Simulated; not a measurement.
## Zr2COF MXene monolayer in a perpendicular field

The cell holds 5 atoms: 1 F, 2 Zr, 1 C and 1 O. Cell: a = 3.273 Å, b = 3.273 Å, c = 22.948 Å, α = 90.0°, β = 90.0°, γ = 120.0°. Vacuum lies along c.

* method: plane-wave DFT, PBE-D3(BJ), built-in PAW (and 1 further level or step)
* program: unnamed code
* settings of one run: cutoff 420 eV, 18×18×1 k-mesh, smearing width 0.05 eV, 1 layers, stack Zr2COF MXene monolayer, PAW set soft 2
* cost: 9 runs, 3.6 min in all on 4 threads of AMD EPYC 7R43, shared host (the runs of this entry)
* notes: The program’s warnings: xc potential rough in thin density. There is no gap over 0.03 eV, with or without the field. The first relaxation ran with spin and lost its moment, and the later runs have none; other magnetic states were not tried. Spin-orbit coupling is left out. The MXene’s terminations sit over the metal atoms of its far layer; the site over carbon or nitrogen, which some compounds prefer, was not run.
* gap without field: none
* work function, upper face: 5.24 eV
* step between the vacuum levels: 1.58 eV
* equivalent conductor thickness, atoms held: 5.56 Å

The induced dipole equals that of a perfect conductor 5.56 Å thick, while the outer atoms lie 4.95 Å apart. The two faces differ: the vacuum level above lies 1.58 eV higher than the one below.

[Hosts, paths, dates, database ids (printed as entryN), source tags and the programs' standing remarks are cut or masked in the printed files.]

[Maps of the electrostatic potential energy from the program leave out the sawtooth potential of an applied field or a dipole correction, so their vacuum need not be flat; planar profiles and work functions include it.]
